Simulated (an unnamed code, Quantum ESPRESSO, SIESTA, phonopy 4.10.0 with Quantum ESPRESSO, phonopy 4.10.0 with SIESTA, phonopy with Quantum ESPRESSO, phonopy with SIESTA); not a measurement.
**KNb (Pm-3m): converging finite-displacement phonons**

Wanted: convergence of finite-displacement phonons of KNb (Pm-3m).

Method: DFT PBE, scalar-relativistic, plane waves, JTH PAW pseudopotentials (first level), in Quantum ESPRESSO 7.5.

The structure was built from a prototype and need not be the compound's stable phase.

## (1) Starting point

The structure is cubic, space group Pm-3m (No. 221). The conventional cell has a = 4.405 Å, b = 4.405 Å, c = 4.405 Å, α = 90.00°, β = 90.00°, γ = 90.00°. K has 8 Nb at 3.82 Å nearest. Nearest to Nb lie 8 K at 3.82 Å. Farther neighbours are not listed.

## (2) A probe with smearing

A cheap run with smearing and empty bands tells whether the crystal has a gap, which sets the smearing width and the k meshes later on.

This step: DFT PBE, scalar-relativistic, plane waves, PAW; PAW set soft_1 (unnamed code).

Contents of input.yaml:

```yaml
crystal:
  lattice:
    - [4.40543406, 0.0, 0.0]
    - [0.0, 4.40543406, 0.0]
    - [0.0, 0.0, 4.40543406]
  atoms:
    - { symbol: K, position: [0.0, 0.0, 0.0] }
    - { symbol: Nb, position: [0.5, 0.5, 0.5] }
kpoints:
  mp_grid: { grid: [4, 4, 4] }
hamiltonian:
  xc: pbe
  pseudopotentials: { kind: paw, paw: { folder: soft_1 } }
scf:
  occupations: { method: gaussian, width: 0.1 }
output:
  forces: true
  stress: true
  eigenvalues: true
```

Run with:

```console
> dft run input.yaml --threads 4 --pin off --max-ram 9216MiB --backend cpu --events-out ev --progress --plain --runs-dir out
```

Numbers of over 12 decimals in the logs are rounded to 6 here.

The program printed:

```text
Engine: dft, aarch64-unknown-linux-gnu
Pseudopotentials: kind: paw
Pseudopotential: K, paw, valence charge 9, recommended cutoff 420 eV (normal), soft_1/K.paw
Pseudopotential: Nb, paw, valence charge 13, recommended cutoff 420 eV (normal), soft_1/Nb.paw
Functional definition: PBE
  parameter kappa = 0.804
  parameter beta = 0.066725
  exchange = pbe_x(kappa = kappa, mu = beta*pi^2/3)
  correlation = pbe_c(beta = beta)
Crystal: 2 atoms, lattice volume = 85.500 Å³
Basis set: ecut = 420 eV, 1743 PW (Γ), exchange–correlation on 60×60×60 points (8 copies of the dense FFT grid, shifted against one another)
Bands: 15, of which v1, the nominal top of the filled ones, is band 11 counted from 1 (10 counted from 0)
Symmetry: 48 space group operations
Space group: Pm-3m (ITA 221), of the structure as read, at distance tolerance 4.4e-5 Å
k-points: 10 of 64
Non-local potential: K, projectors of the file, l = 0: 3, l = 1: 2, l = 2: 2
[...]
E_aug_tail   = 0.000042  (compensation charges beyond the density's cutoff)
  E_ewald      = -1465.934593
  E_smearing   = -0.041456  (= −TS)
  E_closure    = 0.000000  (closes the sum)
  Σ components = -6084.628435   (vs F -6084.628435, Δ=0.00e0)
--- Forces (eV/Å), atoms counted from 1 ---
  atom   1  K     -0.00000000    -0.00000000     0.00000000
  atom   2  Nb     0.00000000     0.00000000     0.00000000
  max |Σ_I F_I| component: 5.82e-29 eV/Å
--- Stress (GPa, compression-positive) ---
       -4.796924      -0.000000       0.000000
        0.000000      -4.796924       0.000000
        0.000000       0.000000      -4.796924
  P = ⅓ Tr σ = -4.7969 GPa (-47.969 kbar)
--- Band table (eV; the first three rows and the last of 10) ---
  k-point 0: bands = [... 7 lower, -9.1096, 1.5880, 3.9392, 3.9392, 5.0995, 5.0995, 5.0995, 9.7261]
  k-point 1: bands = [... 7 lower, -9.1066, 2.1431, 4.0543, 4.1523, 4.9495, 4.9495, 5.1373, 7.3408]
  k-point 2: bands = [... 7 lower, -9.1037, 3.0516, 4.1807, 4.3555, 4.8126, 4.8126, 5.1761, 5.6461]
  k-point 9: bands = [... 7 lower, -9.1736, 4.2769, 4.2769, 4.2769, 5.4876, 5.4876, 6.3561, 6.3561]
[key lines of the parts left out:]
SCF converged after 8 iterations
Free energy (F): -6084.628435 eV
Fermi energy:    4.534957 eV
```

It took 0.36 s on 4 threads of Arm Neoverse V2, shared host; peak memory 0.31 GiB; 1 s of CPU time.

Numbers from this step:

```
pressure          : -4.797 GPa
volume per atom   : 42.75 Å³
gap on the k-mesh : 0 eV
```

No gap opens on this mesh, so smearing is kept; the start stands at -4.8 GPa.

## (3) Relaxing the cell, Quantum ESPRESSO PBE

A level has its own equilibrium cell, which is sought here; levels that aren't relaxed below take the first one's cell. Plane waves with JTH PAW potentials: the basis doesn't move with the atoms and converges with the cutoff.

This step: DFT PBE, scalar-relativistic, plane waves, JTH PAW pseudopotentials (Quantum ESPRESSO 7.5).

Contents of relax.py:

```python
import os
import numpy as np
from ase.io import read, write
from ase.calculators.espresso import Espresso, EspressoProfile
from ase.constraints import FixSymmetry
from ase.optimize import BFGS
from ase.filters import FrechetCellFilter

def calculator(label):
    return Espresso(profile=EspressoProfile(command='mpirun -n 4 pw.x -nk 4', pseudo_dir=os.path.abspath('pseudo')), directory=label,
                    pseudopotentials={'K': 'K.upf', 'Nb': 'Nb.upf'}, kpts=(10, 10, 10),
                    input_data=dict(ecutwfc=54.0, ecutrho=270.0, occupations='smearing', smearing='fd', degauss=0.00735, conv_thr=1e-10,
                                    mixing_beta=0.7, electron_maxstep=200, tprnfor=True, tstress=True, disk_io='none'))

atoms = read('POSCAR')
atoms.set_constraint(FixSymmetry(atoms, symprec=1e-3))
atoms.calc = calculator('relax')
opt = BFGS(FrechetCellFilter(atoms), trajectory='relax.traj')
if not opt.run(fmax=0.002, steps=80):
    raise RuntimeError('relaxation not converged')
print('cell', atoms.cell.cellpar().round(4), 'volume per atom', round(atoms.get_volume() / len(atoms), 4))
```

Contents of POSCAR:

```
K  Nb
 1.0000000000000000
     4.4054340600000002    0.0000000000000000    0.0000000000000000
     0.0000000000000000    4.4054340600000002    0.0000000000000000
     0.0000000000000000    0.0000000000000000    4.4054340600000002
 K   Nb 
   1   1
Direct
  0.0000000000000000  0.0000000000000000  0.0000000000000000
  0.5000000000000000  0.5000000000000000  0.5000000000000000
```

Run with:

```console
> python relax.py
```

The program printed:

```text
[clock times left out]
Step          Energy          fmax
BFGS:    0    -6080.208403        1.221695
BFGS:    1    -6080.271076        1.178120
BFGS:    2    -6080.746735        0.287771
BFGS:    3    -6080.759031        0.167494
BFGS:    4    -6080.764859        0.009565
BFGS:    5    -6080.764862        0.000372
cell [ 3.8692  3.8692  3.8692 90.     90.     90.    ] volume per atom 28.9617
```

Hardware: 4 MPI ranks.

The steps of the relaxation:

| step | energy less that of the first step (eV) | volume (Å³) |
| --- | --- | --- |
| 1 | 0.0000 | 85.50 |
| 2 | -0.0627 | 83.29 |
| 3 | -0.5383 | 61.70 |
| 4 | -0.5506 | 56.00 |
| 5 | -0.5565 | 58.04 |
| 6 | -0.5565 | 57.92 |

```csv
cell as run,before,after,change
a (Å),4.405,3.869,-12.2 %
b (Å),4.405,3.869,-12.2 %
c (Å),4.405,3.869,-12.2 %
volume (Å³/atom),42.75,28.96,-32.3 %
```

Final coordinates:

```
K Nb
1.0
     3.86917    0.00000    0.00000
     0.00000    3.86917    0.00000
     0.00000    0.00000    3.86917
K Nb
1 1
Direct
  0.00000 0.00000 0.00000
  0.50000 0.50000 0.50000
```

Numbers from this step:

| Property | Result |
| --- | --- |
| volume per atom | 28.96 Å³ |

The cutoff is raised for this step, since the stress converges more slowly than the forces and a low one would shrink the cell.

## (4) Forces on displaced atoms, Quantum ESPRESSO PBE (own cell)

At the zone centre all cells move alike, so single atoms of the unit cell are moved, by 0.02 Å along the few directions that symmetry leaves unlike. A plane-wave run of another program serves as the yardstick of the series.

Contents of forces.py:

```python
import os
import numpy as np
from ase.io import read, write
from ase.calculators.espresso import Espresso, EspressoProfile
from glob import glob

def calculator(label):
    return Espresso(profile=EspressoProfile(command='mpirun -n 4 pw.x -nk 4', pseudo_dir=os.path.abspath('pseudo')), directory=label,
                    pseudopotentials={'K': 'K.upf', 'Nb': 'Nb.upf'}, kpts=(10, 10, 10),
                    input_data=dict(ecutwfc=40.0, ecutrho=200.0, occupations='smearing', smearing='fd', degauss=0.00735, conv_thr=1e-10,
                                    mixing_beta=0.7, electron_maxstep=200, tprnfor=True, tstress=False, disk_io='none'))

forces = []
for name in sorted(glob('POSCAR-*')):
    atoms = read(name, format='vasp')
    atoms.calc = calculator(name.replace('POSCAR', 'disp'))
    forces.append(atoms.get_forces())
    print(name, 'energy', round(atoms.get_potential_energy(), 6), 'eV  largest force', round(float(abs(forces[-1]).max()), 5), 'eV/A', flush=True)
np.save('forces.npy', np.array(forces))
```

Contents of POSCAR:

```
K  Nb
 1.0000000000000000
     3.8691700999999985    0.0000000000000000    0.0000000000000000
     0.0000000000000000    3.8691700999999985    0.0000000000000000
     0.0000000000000000    0.0000000000000000    3.8691700999999985
 K   Nb 
   1   1
Direct
  0.0000000000000000  0.0000000000000000  0.0000000000000000
  0.5000000000000000  0.5000000000000000  0.5000000000000000
```

Contents of displace.py:

```python
import phonopy
from phonopy.interface.calculator import read_crystal_structure, write_supercells_with_displacements

cell, info = read_crystal_structure('POSCAR', interface_mode='vasp')
ph = phonopy.Phonopy(cell, supercell_matrix=[1, 1, 1], primitive_matrix='P')
ph.generate_displacements(distance=0.02)
write_supercells_with_displacements('vasp', ph.supercell, ph.supercells_with_displacements)
ph.save('phonopy_disp.yaml')
print(len(ph.supercells_with_displacements), 'displaced supercells of', len(ph.supercell), 'atoms')
```

Run with:

```console
> python displace.py
> python forces.py
```

The program printed:

```text
POSCAR-001 energy -6080.745711 eV  largest force 0.05383 eV/A
POSCAR-002 energy -6080.74571 eV  largest force 0.05389 eV/A
```

Hardware: 4 MPI ranks.

The largest force component is 0.054 eV/Å. The forces are taken at 40 Ry, well under the cutoff of the relaxation, so they carry a larger basis error.

## (5) From forces to phonons, Quantum ESPRESSO PBE (own cell)

Forces over shifts give the constants, symmetry fills in the rest, and the drift of the forces is removed so that the acoustic modes vanish at Γ.

Contents of phonons.py:

```python
import numpy as np
import phonopy

ph = phonopy.load('phonopy_disp.yaml', produce_fc=False, is_nac=False)
f = np.load('forces.npy')
ph.forces = f - f.mean(axis=1, keepdims=True)
ph.produce_force_constants()
ph.symmetrize_force_constants()
ph.run_qpoints([[0, 0, 0]])
print('THz', np.round(ph.qpoints.frequencies[0], 3))
ph.set_irreps([0, 0, 0], degeneracy_tolerance=0.05)
ph.show_irreps()
```

Run with:

```console
> python phonons.py
```

The program printed:

```text
THz [0.    0.    0.    4.891 4.891 4.891]

-------------------------------
  Irreducible representations
-------------------------------
q-point: [0. 0. 0.]
Point group: m-3m
Point group at q-point: m-3m

Original rotation matrices:

     1         2         3         4         5         6
 --------  --------  --------  --------  --------  --------
  1  0  0  -1  0  0   0 -1  0   0  1  0  -1  0  0   1  0  0
  0  1  0   0 -1  0   1  0  0  -1  0  0   0 -1  0   0  1  0
  0  0  1   0  0 -1   0  0  1   0  0 -1   0  0  1   0  0 -1

     7         8         9        10        11        12
 --------  --------  --------  --------  --------  --------
  0  1  0   0 -1  0   1  0  0  -1  0  0   0 -1  0   0  1  0
 -1  0  0   1  0  0   0 -1  0   0  1  0  -1  0  0   1  0  0
  0  0  1   0  0 -1   0  0 -1   0  0  1   0  0 -1   0  0  1

    13        14        15        16        17        18
 --------  --------  --------  --------  --------  --------
 -1  0  0   1  0  0   0  1  0   0 -1  0   0  0  1   0  0 -1
  0  1  0   0 -1  0   1  0  0  -1  0  0   1  0  0  -1  0  0
  0  0 -1   0  0  1   0  0 -1   0  0  1   0  1  0   0 -1  0

    19        20        21        22        23        24
 --------  --------  --------  --------  --------  --------
  0  0  1   0  0 -1   0  0  1   0  0 -1   0  0  1   0  0 -1
  0 -1  0   0  1  0  -1  0  0   1  0  0   0  1  0   0 -1  0
  1  0  0  -1  0  0   0 -1  0   0  1  0  -1  0  0   1  0  0

    25        26        27        28        29        30
 --------  --------  --------  --------  --------  --------
  0  0 -1   0  0  1   0  0 -1   0  0  1   0  0 -1   0  0  1
  1  0  0  -1  0  0   0 -1  0   0  1  0  -1  0  0   1  0  0
  0 -1  0   0  1  0  -1  0  0   1  0  0   0  1  0   0 -1  0

    31        32        33        34        35        36
 --------  --------  --------  --------  --------  --------
  0  0 -1   0  0  1   0  1  0   0 -1  0   1  0  0  -1  0  0
[...]
37        38        39        40        41        42
 --------  --------  --------  --------  --------  --------
[...]
43        44        45        46        47        48
 --------  --------  --------  --------  --------  --------
[...]
Transformation matrix:

 1.000  0.000  0.000
 0.000  1.000  0.000
 0.000  0.000  1.000

Rotation matrices after transformation matrix:

     E         i        C4        S4       C4^2       sgh
 --------  --------  --------  --------  --------  --------
[...]
C4        S4       C4^2       sgh       C2        sgd
 --------  --------  --------  --------  --------  --------
[...]
C4^2       sgh       C2        sgd       C3        S6
 --------  --------  --------  --------  --------  --------
[...]
C2        sgd       C3        S6        C4        S4
 --------  --------  --------  --------  --------  --------
[...]
C3        S6        C2        sgd       C3        S6
 --------  --------  --------  --------  --------  --------
[...]
C4        S4        C3        S6        C4        S4
 --------  --------  --------  --------  --------  --------
[...]
0  1  0   0 -1  0   0  0  1   0  0 -1   0  0  1   0  0 -1
  1  0  0  -1  0  0   1  0  0  -1  0  0   0 -1  0   0  1  0

    C3        S6        C2        sgd       C3        S6
 --------  --------  --------  --------  --------  --------
  0 -1  0   0  1  0  -1  0  0   1  0  0   0 -1  0   0  1  0
  0  0  1   0  0 -1   0  0  1   0  0 -1   0  0 -1   0  0  1
 -1  0  0   1  0  0   0  1  0   0 -1  0   1  0  0  -1  0  0

    C2        sgd       C3        S6        C4        S4
 --------  --------  --------  --------  --------  --------
 -1  0  0   1  0  0   0  1  0   0 -1  0   1  0  0  -1  0  0
  0  0 -1   0  0  1   0  0 -1   0  0  1   0  0 -1   0  0  1
  0 -1  0   0  1  0  -1  0  0   1  0  0   0  1  0   0 -1  0

Character table:

  1 (  -0.000): T1u
    ( 3,   0.0) ( 3, 180.0) ( 1,   0.0) ( 1, 180.0) ( 1, 180.0) ( 1,   0.0)
    ( 1,   0.0) ( 1, 180.0) ( 1, 180.0) ( 1,   0.0) ( 1, 180.0) ( 1,   0.0)
    ( 1, 180.0) ( 1,   0.0) ( 1, 180.0) ( 1,   0.0) ( 0,   0.0) ( 0,   0.0)
    ( 1, 180.0) ( 1,   0.0) ( 0,   0.0) ( 0,   0.0) ( 1,   0.0) ( 1, 180.0)
    ( 0,   0.0) ( 0,   0.0) ( 1, 180.0) ( 1,   0.0) ( 0,   0.0) ( 0,   0.0)
    ( 1,   0.0) ( 1, 180.0) ( 0,   0.0) ( 0,   0.0) ( 1,   0.0) ( 1, 180.0)
    ( 0,   0.0) ( 0,   0.0) ( 1, 180.0) ( 1,   0.0) ( 0,   0.0) ( 0,   0.0)
    ( 1, 180.0) ( 1,   0.0) ( 0,   0.0) ( 0,   0.0) ( 1,   0.0) ( 1, 180.0)

  4 (   4.891): T1u
    ( 3,   0.0) ( 3, 180.0) ( 1,   0.0) ( 1, 180.0) ( 1, 180.0) ( 1,   0.0)
    ( 1,   0.0) ( 1, 180.0) ( 1, 180.0) ( 1,   0.0) ( 1, 180.0) ( 1,   0.0)
    ( 1, 180.0) ( 1,   0.0) ( 1, 180.0) ( 1,   0.0) ( 0,   0.0) ( 0,   0.0)
    ( 1, 180.0) ( 1,   0.0) ( 0,   0.0) ( 0,   0.0) ( 1,   0.0) ( 1, 180.0)
    ( 0,   0.0) ( 0,   0.0) ( 1, 180.0) ( 1,   0.0) ( 0,   0.0) ( 0,   0.0)
    ( 1,   0.0) ( 1, 180.0) ( 0,   0.0) ( 0,   0.0) ( 1,   0.0) ( 1, 180.0)
    ( 0,   0.0) ( 0,   0.0) ( 1, 180.0) ( 1,   0.0) ( 0,   0.0) ( 0,   0.0)
    ( 1, 180.0) ( 1,   0.0) ( 0,   0.0) ( 0,   0.0) ( 1,   0.0) ( 1, 180.0)
```

Numbers from this step:

```yaml
highest_optical_zone_centre_mode_no_lo_to_term: 163.1 cm⁻¹
lowest_optical_zone_centre_mode: 163.1 cm⁻¹
```

No LO-TO term; unit eigenvectors of the mass-weighted matrix. The modes at Γ (shares of kinetic energy by element, %):

```csv
mode,frequency (cm⁻¹),symmetry,K %,Nb %
1,0.0,T1u,30,70
2,0.0,T1u,30,70
3,0.0,T1u,30,70
4,163.1,T1u,70,30
5,163.1,T1u,70,30
6,163.1,T1u,70,30
```

Displacements in mode 4 (163.1 cm⁻¹), the largest set to 1:
```
K1   1.00  0.00  0.00
Nb2 -0.42  0.00  0.00
```

The lowest optical mode at Γ lies at 163 cm⁻¹.

## (6) Forces on displaced atoms, cutoff 600 Ry

The cutoff sets the plane-wave basis or, with atomic orbitals, the real-space grid on which the energy ripples as atoms move; second derivatives magnify both errors, so it is scanned. Strictly confined atomic orbitals (SZ) keep the basis small; forces then carry an error of the basis and a ripple from the real-space grid.

This step: DFT PBE, numerical atomic orbitals (SZ), PseudoDojo norm-conserving pseudopotentials converted to PSML (SIESTA 5.4.2).

Contents of forces.py:

```python
import os
import numpy as np
from ase.io import read, write
from ase.units import Rydberg
from ase.calculators.siesta import Siesta
from ase.calculators.siesta.parameters import Species
from glob import glob

def calculator(label):
    return Siesta(label='siesta', directory=label, command='mpirun -n 4 siesta < PREFIX.fdf > PREFIX.out', xc='PBE', basis_set='SZ',
                  energy_shift=0.02 * Rydberg, mesh_cutoff=600 * Rydberg, spin='non-polarized', pseudo_path=os.path.abspath('pseudo'), symlink_pseudos=True,
                  species=[Species(symbol=e, basis_set='SZ', pseudopotential=e + '.psml') for e in ['K', 'Nb']],
                  fdf_arguments={'kgrid.MonkhorstPack': ['12 0 0 0.0', '0 12 0 0.0', '0 0 12 0.0'], 'SCF.DM.Tolerance': 1e-6, 'MaxSCFIterations': 200, 'SCF.MustConverge': True,
                                 'ElectronicTemperature': '0.1 eV', 'SCF.Mixer.Weight': 0.2, 'SCF.Mixer.History': 8, 'Diag.ParallelOverK': True})

forces = []
for name in sorted(glob('POSCAR-*')):
    atoms = read(name, format='vasp')
    atoms.calc = calculator(name.replace('POSCAR', 'disp'))
    forces.append(atoms.get_forces())
    print(name, 'energy', round(atoms.get_potential_energy(), 6), 'eV  largest force', round(float(abs(forces[-1]).max()), 5), 'eV/A', flush=True)
np.save('forces.npy', np.array(forces))
```

POSCAR is that of step 4.

displace.py is that of step 4.

Run with:

```console
> python displace.py
> python forces.py
```

The program printed:

```text
POSCAR-001 energy -2500.980438 eV  largest force 0.07673 eV/A
POSCAR-002 energy -2500.980414 eV  largest force 0.07872 eV/A
```

Hardware: 4 MPI ranks.

The largest force component is 0.079 eV/Å.

## (7) Force constants by phonopy, cutoff 600 Ry

phonons.py is that of step 5.

Run with:

```console
> python phonons.py
```

The program printed:

```text
THz [0.    0.    0.    5.856 5.856 5.856]

-------------------------------
  Irreducible representations
-------------------------------
q-point: [0. 0. 0.]
Point group: m-3m
Point group at q-point: m-3m

Original rotation matrices:

     1         2         3         4         5         6
 --------  --------  --------  --------  --------  --------
  1  0  0  -1  0  0   0 -1  0   0  1  0  -1  0  0   1  0  0
  0  1  0   0 -1  0   1  0  0  -1  0  0   0 -1  0   0  1  0
  0  0  1   0  0 -1   0  0  1   0  0 -1   0  0  1   0  0 -1

     7         8         9        10        11        12
 --------  --------  --------  --------  --------  --------
[...]
13        14        15        16        17        18
 --------  --------  --------  --------  --------  --------
[...]
37        38        39        40        41        42
[...]
43        44        45        46        47        48
[...]
Transformation matrix:

 1.000  0.000  0.000
 0.000  1.000  0.000
 0.000  0.000  1.000

Rotation matrices after transformation matrix:

[...]
C4        S4       C4^2       sgh       C2        sgd
[...]
C4^2       sgh       C2        sgd       C3        S6
[...]
C2        sgd       C3        S6        C4        S4
[...]
C3        S6        C2        sgd       C3        S6
[...]
C4        S4        C3        S6        C4        S4
[...]
C3        S6        C2        sgd       C3        S6
 --------  --------  --------  --------  --------  --------
[...]
C2        sgd       C3        S6        C4        S4
 --------  --------  --------  --------  --------  --------
[...]
0  0 -1   0  0  1   0  0 -1   0  0  1   0  0 -1   0  0  1
  0 -1  0   0  1  0  -1  0  0   1  0  0   0  1  0   0 -1  0

Character table:

  1 (   0.000): T1u
    ( 3,   0.0) ( 3, 180.0) ( 1,   0.0) ( 1, 180.0) ( 1, 180.0) ( 1,   0.0)
    ( 1,   0.0) ( 1, 180.0) ( 1, 180.0) ( 1,   0.0) ( 1, 180.0) ( 1,   0.0)
    ( 1, 180.0) ( 1,   0.0) ( 1, 180.0) ( 1,   0.0) ( 0,   0.0) ( 0,   0.0)
[...]
4 (   5.856): T1u
[...]
( 0,   0.0) ( 0,   0.0) ( 1, 180.0) ( 1,   0.0) ( 0,   0.0) ( 0,   0.0)
    ( 1, 180.0) ( 1,   0.0) ( 0,   0.0) ( 0,   0.0) ( 1,   0.0) ( 1, 180.0)
```

The highest optical mode goes from 163 cm⁻¹ in the first run to 195 cm⁻¹ in the same cell.

## (8) Side by side: Quantum ESPRESSO PBE JTH PAW 40 (own cell) and SIESTA PBE SZ, grid 600 Ry

Both runs label their modes, so like is set beside like.

Numbers from this step:

```
root-mean-square difference : 32.2 cm⁻¹
largest difference          : 32.2 cm⁻¹
```

Optical modes, paired by symmetry label. Frequencies side by side, by row:

| q (reciprocal lattice) | mode | Quantum ESPRESSO PBE JTH PAW 40 (own cell) (cm⁻¹) | SIESTA PBE SZ, grid 600 Ry (cm⁻¹) |
| --- | --- | --- | --- |
| 0 0 0 | 4 | 163.1 | 195.3 |
| 0 0 0 | 5 | 163.1 | 195.3 |
| 0 0 0 | 6 | 163.1 | 195.3 |

The largest difference on the solved modes is 32.2 cm⁻¹, 20 % of the first level's highest frequency, on a mode that goes from 163 to 195 cm⁻¹.

[end of part 1 of 2]

[Host names and launcher messages were left out of these logs when they were recorded.]

[Logs are printed without paths, hosts, clocks, repeated set-up lines and the standing remarks that a program may print on its own settings, such as how far it seeks lower states.]

[Hosts, paths, dates, database ids (printed as entryN), source tags and the programs' standing remarks are cut or masked in the printed files.]
